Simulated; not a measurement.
# Ba2SeS (invented, alpha-NaFeO2 type): doping and the phonons, part 2 of 3

Wanted: phonon shifts of Ba2SeS (invented, alpha-NaFeO2 type) against carrier density. The cell was relaxed beforehand at this level; its volume lies 1.0 % over that of the starting entry.

DFT PBE, scalar-relativistic, plane waves, PAW.

So far. Step 2 (Tight relaxation): Little changed from the start: no atom moved by 0.005 Å and no cell edge by 0.1 %. The relaxed cell has a = 4.624, c = 22.679 Å (conventional setting).

## Step 5: Ground state, charge -0.16 e/cell

input.yaml

```yaml
crystal:
  lattice:
    - [2.3119980058, 1.3348325036, 7.5597139869]
    - [-2.3119980058, 1.3348325036, 7.5597139869]
    - [0.0, -2.6696655094, 7.5597138982]
  atoms:
    - { symbol: S, position: [1.0, 0.0, 0.0] }
    - { symbol: Se, position: [0.5, 0.5, 0.5] }
    - { symbol: Ba, position: [0.252753963, 0.252753963, 0.252753963] }
    - { symbol: Ba, position: [0.747246037, 0.747246037, 0.747246037] }
total_charge: -0.16
kpoints:
  mp_grid: { grid: [9, 9, 9] }
hamiltonian:
  xc: pbe
scf:
  occupations: { method: fermi_dirac, width: 0.05 }
  n_extra_bands: 10
output:
  forces: true
  stress: true
  eigenvalues: true
  populations: true
```

The run is started by

```console
$ dft run input.yaml --threads 4 --pin off --max-ram 8192MiB --backend cpu --events-out ev --progress --plain --runs-dir out
```

Numbers of over 12 decimals in the logs are rounded to 6 here.

The log of the run:

```text
[...]
Crystal: 4 atoms, lattice volume = 139.982 Å³
Basis set: ecut = 420 eV, 2743 PW (Γ), FFT grids on a1−a3, a2−a3, a3, exchange–correlation on 64×64×108 points (8 copies of the dense FFT grid, shifted against one another)
Bands: 32, of which v1, the nominal top of the filled ones, is band 21 counted from 1 (20 counted from 0)
Symmetry: 12 space group operations
[...]
k-point 2: bands = [... 17 lower, 4.9703, 5.2149, 5.5661, 5.6820, 9.2368, 10.0742, 10.3091, 10.5237, ... 7 higher]
  k-point 84: bands = [... 17 lower, 5.0603, 5.3261, 5.5625, 5.5708, 9.3104, 9.7380, 10.3214, 10.5201, ... 7 higher]
--- Löwdin populations: 4 sites ---
  site symbol       q [e]
     0      S      7.3157
     1     Se     17.3153
     2     Ba      8.4042
     3     Ba      8.4042
  spilling = 0.017094 (of n_electrons = 42.160000)
[key lines of the parts left out:]
SCF converged after 9 iterations
Free energy (F): -18277.318263 eV
Fermi energy:    8.319268 eV
P = ⅓ Tr σ = -1.0287 GPa (-10.287 kbar)
```

Wall time 2.7 s (4 threads of AMD EPYC 9R45, shared host); peak memory 0.72 GiB; 10 s of CPU time.

## Step 6: Phonons, charge -0.16 e/cell

input.yaml, as its differences from that of step 5:

```diff
@@ -19,5 +19,4 @@
 output:
-  forces: true
-  stress: true
   eigenvalues: true
-  populations: true
+phonons:
+  method: dfpt
```

The log of the run:

```text
[...]
Crystal: 4 atoms, lattice volume = 139.982 Å³
Basis set: ecut = 420 eV, 2743 PW (Γ), exchange–correlation on 108×108×108 points (8 copies of the dense FFT grid, shifted against one another)
Bands: 32, of which v1, the nominal top of the filled ones, is band 21 counted from 1 (20 counted from 0)
Symmetry: 12 space group operations
k-points: 205 of 729 (irreducible under 2 space group operations, time reversal used)
[...]
k-point 1: bands = [... 17 lower, 4.9278, 5.5212, 5.7823, 5.8419, 9.4697, 9.5223, 9.8901, 9.8935, ... 7 higher]
  k-point 2: bands = [... 17 lower, 4.9703, 5.2149, 5.5661, 5.6820, 9.2368, 10.0742, 10.3091, 10.5237, ... 7 higher]
  k-point 204: bands = [... 17 lower, 5.0604, 5.3261, 5.5625, 5.5708, 9.3105, 9.7381, 10.3214, 10.5201, ... 7 higher]
[...]
ASR residual: 2.677e-5 → 0.000e0 eV/Å²; symmetrization residual: 2.619e-5 eV/Å²
  ASR residual per site (eV/Å²): 2.43e-5 2.68e-5 4.46e-6 4.46e-6
[...]
[key lines of the parts left out:]
SCF converged after 13 iterations
Free energy (F): -18277.318263 eV
Fermi energy:    8.319302 eV
```

The job ended after 100 s (4 threads; peak memory 3.3 GiB; 6.2 min of CPU time).

## Step 7: Self-consistent run, charge -0.04 e/cell

input.yaml, as its differences from that of step 6:

```diff
@@ -10,3 +10,3 @@
     - { symbol: Ba, position: [0.747246037, 0.747246037, 0.747246037] }
-total_charge: -0.16
+total_charge: -0.04
 kpoints:
@@ -19,4 +19,5 @@
 output:
+  forces: true
+  stress: true
   eigenvalues: true
-phonons:
-  method: dfpt
+  populations: true
```

The log of the run:

```text
[...]
Crystal: 4 atoms, lattice volume = 139.982 Å³
Basis set: ecut = 420 eV, 2743 PW (Γ), FFT grids on a1−a3, a2−a3, a3, exchange–correlation on 64×64×108 points (8 copies of the dense FFT grid, shifted against one another)
Bands: 32, of which v1, the nominal top of the filled ones, is band 21 counted from 1 (20 counted from 0)
Symmetry: 12 space group operations
[...]
k-point 2: bands = [... 17 lower, 4.9981, 5.2493, 5.5976, 5.7150, 9.2744, 10.1210, 10.3503, 10.5559, ... 7 higher]
  k-point 84: bands = [... 17 lower, 5.0872, 5.3561, 5.5967, 5.6046, 9.3497, 9.7789, 10.3496, 10.5620, ... 7 higher]
--- Löwdin populations: 4 sites ---
  site symbol       q [e]
     0      S      7.3162
     1     Se     17.3147
     2     Ba      8.4031
     3     Ba      8.4031
  spilling = 0.014340 (of n_electrons = 42.040000)
[key lines of the parts left out:]
SCF converged after 8 iterations
Free energy (F): -18278.309003 eV
Fermi energy:    8.151031 eV
P = ⅓ Tr σ = -0.2646 GPa (-2.646 kbar)
```

The job ended after 2.8 s (4 threads; peak memory 0.71 GiB).

## Step 8: Phonons, charge -0.04 e/cell

input.yaml, as its differences from that of step 7:

```diff
@@ -19,5 +19,4 @@
 output:
-  forces: true
-  stress: true
   eigenvalues: true
-  populations: true
+phonons:
+  method: dfpt
```

The log of the run:

```text
[...]
Crystal: 4 atoms, lattice volume = 139.982 Å³
Basis set: ecut = 420 eV, 2743 PW (Γ), exchange–correlation on 108×108×108 points (8 copies of the dense FFT grid, shifted against one another)
Bands: 32, of which v1, the nominal top of the filled ones, is band 21 counted from 1 (20 counted from 0)
Symmetry: 12 space group operations
k-points: 205 of 729 (irreducible under 2 space group operations, time reversal used)
[...]
k-point 1: bands = [... 17 lower, 4.9561, 5.5553, 5.8137, 5.8746, 9.5160, 9.5628, 9.9210, 9.9232, ... 7 higher]
  k-point 2: bands = [... 17 lower, 4.9982, 5.2494, 5.5976, 5.7150, 9.2745, 10.1211, 10.3504, 10.5559, ... 7 higher]
  k-point 204: bands = [... 17 lower, 5.0873, 5.3561, 5.5967, 5.6046, 9.3498, 9.7789, 10.3496, 10.5621, ... 7 higher]
[...]
ASR residual: 4.423e-5 → 0.000e0 eV/Å²; symmetrization residual: 2.699e-5 eV/Å²
  ASR residual per site (eV/Å²): 4.42e-5 3.05e-6 1.05e-5 1.05e-5
[...]
[key lines of the parts left out:]
SCF converged after 12 iterations
Free energy (F): -18278.309003 eV
Fermi energy:    8.151117 eV
```

Wall time 99 s (4 threads); peak memory 3.2 GiB.

## Step 9: Self-consistent run, charge 0 e/cell

input.yaml, as its differences from that of step 8:

```diff
@@ -10,3 +10,2 @@
     - { symbol: Ba, position: [0.747246037, 0.747246037, 0.747246037] }
-total_charge: -0.04
 kpoints:
@@ -19,4 +18,5 @@
 output:
+  forces: true
+  stress: true
   eigenvalues: true
-phonons:
-  method: dfpt
+  populations: true
```

The log of the run:

```text
[...]
Crystal: 4 atoms, lattice volume = 139.982 Å³
Basis set: ecut = 420 eV, 2743 PW (Γ), FFT grids on a1−a3, a2−a3, a3, exchange–correlation on 64×64×108 points (8 copies of the dense FFT grid, shifted against one another)
Bands: 31, of which v1, the nominal top of the filled ones, is band 21 counted from 1 (20 counted from 0)
Symmetry: 12 space group operations
[...]
k-point 2: bands = [... 17 lower, 5.0080, 5.2614, 5.6088, 5.7265, 9.2876, 10.1376, 10.3648, 10.5671, ... 6 higher]
  k-point 84: bands = [... 17 lower, 5.0969, 5.3668, 5.6086, 5.6163, 9.3635, 9.7932, 10.3593, 10.5766, ... 6 higher]
--- Löwdin populations: 4 sites ---
  site symbol       q [e]
     0      S      7.3164
     1     Se     17.3147
     2     Ba      8.4028
     3     Ba      8.4028
  spilling = 0.013413 (of n_electrons = 42.000000)
[key lines of the parts left out:]
SCF converged after 6 iterations
Free energy (F): -18278.631725 eV
Fermi energy:    7.024069 eV
P = ⅓ Tr σ = -0.0006 GPa (-0.006 kbar)
```

Elapsed: 2.4 s, on 4 threads; peak memory 0.7 GiB.

At this level the gap is 2.11 eV on the k-mesh of the self-consistent run, which can miss the band edges.

## Step 10: Phonons, charge 0 e/cell

input.yaml, as its differences from that of step 9:

```diff
@@ -18,5 +18,4 @@
 output:
-  forces: true
-  stress: true
   eigenvalues: true
-  populations: true
+phonons:
+  method: dfpt
```

The log of the run:

```text
[...]
Crystal: 4 atoms, lattice volume = 139.982 Å³
Basis set: ecut = 420 eV, 2743 PW (Γ), exchange–correlation on 108×108×108 points (8 copies of the dense FFT grid, shifted against one another)
Bands: 31, of which v1, the nominal top of the filled ones, is band 21 counted from 1 (20 counted from 0)
Symmetry: 12 space group operations
k-points: 205 of 729 (irreducible under 2 space group operations, time reversal used)
[...]
k-point 1: bands = [... 17 lower, 4.9661, 5.5672, 5.8248, 5.8861, 9.5312, 9.5779, 9.9316, 9.9334, ... 6 higher]
  k-point 2: bands = [... 17 lower, 5.0080, 5.2614, 5.6087, 5.7265, 9.2876, 10.1375, 10.3648, 10.5671, ... 6 higher]
  k-point 204: bands = [... 17 lower, 5.0969, 5.3668, 5.6086, 5.6163, 9.3635, 9.7932, 10.3593, 10.5766, ... 6 higher]
[...]
ASR residual: 5.641e-5 → 0.000e0 eV/Å²; symmetrization residual: 1.909e-5 eV/Å²
  ASR residual per site (eV/Å²): 5.64e-5 2.23e-5 7.52e-6 7.52e-6
[...]
[key lines of the parts left out:]
SCF converged after 9 iterations
Free energy (F): -18278.631725 eV
Fermi energy:    7.024032 eV
```

It took 91 s on 4 threads; peak memory 3.2 GiB.

## Step 11: Ground state, charge 0.04 e/cell

input.yaml, as its differences from that of step 10:

```diff
@@ -10,2 +10,3 @@
     - { symbol: Ba, position: [0.747246037, 0.747246037, 0.747246037] }
+total_charge: 0.04
 kpoints:
@@ -18,4 +19,5 @@
 output:
+  forces: true
+  stress: true
   eigenvalues: true
-phonons:
-  method: dfpt
+  populations: true
```

The log of the run:

```text
[...]
Crystal: 4 atoms, lattice volume = 139.982 Å³
Basis set: ecut = 420 eV, 2743 PW (Γ), FFT grids on a1−a3, a2−a3, a3, exchange–correlation on 64×64×108 points (8 copies of the dense FFT grid, shifted against one another)
Bands: 31, of which v1, the nominal top of the filled ones, is band 21 counted from 1 (20 counted from 0)
Symmetry: 12 space group operations
[...]
k-point 2: bands = [... 17 lower, 5.0068, 5.2502, 5.6013, 5.7124, 9.2983, 10.1483, 10.3731, 10.5750, ... 6 higher]
  k-point 84: bands = [... 17 lower, 5.0979, 5.3637, 5.5939, 5.6001, 9.3737, 9.8033, 10.3705, 10.5847, ... 6 higher]
--- Löwdin populations: 4 sites ---
  site symbol       q [e]
     0      S      7.3059
     1     Se     17.2962
     2     Ba      8.4008
     3     Ba      8.4008
  spilling = 0.013259 (of n_electrons = 41.960000)
[key lines of the parts left out:]
SCF converged after 8 iterations
Free energy (F): -18278.871483 eV
Fermi energy:    5.931937 eV
P = ⅓ Tr σ = 0.2074 GPa (2.074 kbar)
```

Elapsed: 2.7 s, on 4 threads; peak memory 0.71 GiB.

## Step 12: Phonons, charge 0.04 e/cell

input.yaml, as its differences from that of step 11:

```diff
@@ -19,5 +19,4 @@
 output:
-  forces: true
-  stress: true
   eigenvalues: true
-  populations: true
+phonons:
+  method: dfpt
```

The log of the run:

```text
[...]
Crystal: 4 atoms, lattice volume = 139.982 Å³
Basis set: ecut = 420 eV, 2743 PW (Γ), exchange–correlation on 108×108×108 points (8 copies of the dense FFT grid, shifted against one another)
Bands: 31, of which v1, the nominal top of the filled ones, is band 21 counted from 1 (20 counted from 0)
Symmetry: 12 space group operations
k-points: 205 of 729 (irreducible under 2 space group operations, time reversal used)
[...]
k-point 1: bands = [... 17 lower, 4.9658, 5.5544, 5.8160, 5.8721, 9.5408, 9.5878, 9.9404, 9.9434, ... 6 higher]
  k-point 2: bands = [... 17 lower, 5.0067, 5.2502, 5.6013, 5.7124, 9.2982, 10.1482, 10.3731, 10.5750, ... 6 higher]
  k-point 204: bands = [... 17 lower, 5.0979, 5.3637, 5.5939, 5.6000, 9.3736, 9.8032, 10.3705, 10.5846, ... 6 higher]
[...]
ASR residual: 5.754e-5 → 0.000e0 eV/Å²; symmetrization residual: 2.240e-5 eV/Å²
  ASR residual per site (eV/Å²): 5.75e-5 1.31e-5 9.31e-6 9.31e-6
[...]
[key lines of the parts left out:]
SCF converged after 11 iterations
Free energy (F): -18278.871483 eV
Fermi energy:    5.931906 eV
```

Run time: 1.7 min. Hardware: 4 threads; peak memory 3.2 GiB; 6.3 min of CPU time.

## Step 13: Ground state, charge 0.16 e/cell

input.yaml, as its differences from that of step 12:

```diff
@@ -10,3 +10,3 @@
     - { symbol: Ba, position: [0.747246037, 0.747246037, 0.747246037] }
-total_charge: 0.04
+total_charge: 0.16
 kpoints:
@@ -19,4 +19,5 @@
 output:
+  forces: true
+  stress: true
   eigenvalues: true
-phonons:
-  method: dfpt
+  populations: true
```

The log of the run:

```text
[...]
Crystal: 4 atoms, lattice volume = 139.982 Å³
Basis set: ecut = 420 eV, 2743 PW (Γ), FFT grids on a1−a3, a2−a3, a3, exchange–correlation on 64×64×108 points (8 copies of the dense FFT grid, shifted against one another)
Bands: 31, of which v1, the nominal top of the filled ones, is band 21 counted from 1 (20 counted from 0)
Symmetry: 12 space group operations
[...]
k-point 2: bands = [... 17 lower, 4.9982, 5.2231, 5.5782, 5.6767, 9.3299, 10.1782, 10.3986, 10.5992, ... 6 higher]
  k-point 84: bands = [... 17 lower, 5.0943, 5.3515, 5.5572, 5.5598, 9.4040, 9.8329, 10.4028, 10.6094, ... 6 higher]
--- Löwdin populations: 4 sites ---
  site symbol       q [e]
     0      S      7.2719
     1     Se     17.2432
     2     Ba      8.3946
     3     Ba      8.3946
  spilling = 0.012804 (of n_electrons = 41.840000)
[key lines of the parts left out:]
SCF converged after 9 iterations
Free energy (F): -18279.574656 eV
Fermi energy:    5.806098 eV
P = ⅓ Tr σ = 0.8304 GPa (8.304 kbar)
```

Elapsed: 3.2 s, on 4 threads; peak memory 0.71 GiB; 11 s of CPU time.

(Part 2 of 3 ends here.)

[Launcher and loader lines and one remark on files are left out of these logs.]

[Logs are printed without paths, hosts, clocks, repeated set-up lines and the standing remarks that a program may print on its own settings, such as how far it seeks lower states.]

[Hosts, paths, dates, database ids (printed as entryN), source tags and the programs' standing remarks are cut or masked in the printed files.]
